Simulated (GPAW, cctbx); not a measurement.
# GaAs under hydrostatic strain (PBE): the 111 structure factor

Question: how do the X-ray and electron structure factors of 111 follow the lattice constant, and does the bonding part keep its size?

GaAs (F-43m, 8 atoms in the cube) is run at 7 fixed lattice constants; settings at the smallest: PBE, 600 eV, 7×7×7 k-points, Fermi–Dirac width 0.02 eV. All densities: GPAW, PBE, all-electron density rebuilt from PAW, static atoms, no spin–orbit coupling; “free” means superposed spherical PBE atoms. F and V are absolute values.

| a (Å) | d (Å) | F free (e) | F crystal (e) | ΔF (e) | V free (V) | V crystal (V) | Δρ at the bond midpoint (e/Å³) |
| --- | --- | --- | --- | --- | --- | --- | --- |
| 5.5200 | 3.1870 | 154.35 | 155.03 | +0.69 | 7.409 | 7.217 | +0.13 |
| 5.6063 | 3.2368 | 154.90 | 155.56 | +0.66 | 7.144 | 6.963 | +0.13 |
| 5.7500 | 3.3198 | 155.79 | 156.40 | +0.61 | 6.729 | 6.565 | +0.12 |
| 5.8247 | 3.3629 | 156.24 | 156.82 | +0.58 | 6.525 | 6.371 | +0.12 |
| 5.8995 | 3.4061 | 156.68 | 157.23 | +0.56 | 6.329 | 6.183 | +0.11 |
| 5.9800 | 3.4526 | 157.13 | 157.67 | +0.53 | 6.127 | 5.989 | +0.11 |

**Problem.** Fit |V(111)| of the crystal against a and predict it at a = 5.6810 Å.

Take x = a − 5.8. Least squares by hand for |V| = A + B·x, n = 6: Σx = -0.21950, Σy = 39.2880, Σx² = 0.161330, Σxy = -1.8472. B = (nΣxy − ΣxΣy)/(nΣx² − (Σx)²) = -2.6736, A = (Σy − BΣx)/n = 6.4502. Residuals: +0.018, -0.005, -0.019, -0.013, -0.001, +0.020 V.

At x = -0.1190 the line gives 6.768 V.

A parabola through the same points has an x² coefficient of +0.7078 (r.m.s. residual 0.001, against 0.015 for the line) and gives 6.753 V.

The withheld run gives 6.752 V: the line misses by +0.016 and the parabola by +0.001 V, on a range of 1.228 V across the series. Its full row: a (Å) 5.6810, d (Å) 3.2799, F free (e) 155.37, F crystal (e) 156.00, ΔF (e) +0.63, V free (V) 6.924, V crystal (V) 6.752, Δρ at the bond midpoint (e/Å³) +0.12.

|V| falls by 0.154 V, or 2.3 %, for each per cent of expansion. The bonding part ΔF goes from +0.69 e at the smallest cell to +0.53 e at the largest, so it shrinks as the cell expands. In V it is worth -2.6 to -2.3 %.

Wall times in the study that this comes from, which may hold more runs than are used here (GaAs), all on 1 thread of Intel Xeon at 2.80GHz (Skylake/Cascade Lake), shared host:

| program | run | level | atoms | k-mesh | cutoff | runs | wall time |
| --- | --- | --- | --- | --- | --- | --- | --- |
| GPAW | SCF and density | PBE | 2 | 7×7×7 | 600 eV | 7 | 12 to 20 s each |
| cctbx | structure factors | – | – | – | – | 7 | 0.4 to 2 s each |

Each time is that of one step. Some steps read the files of earlier runs, which need not all be listed here.
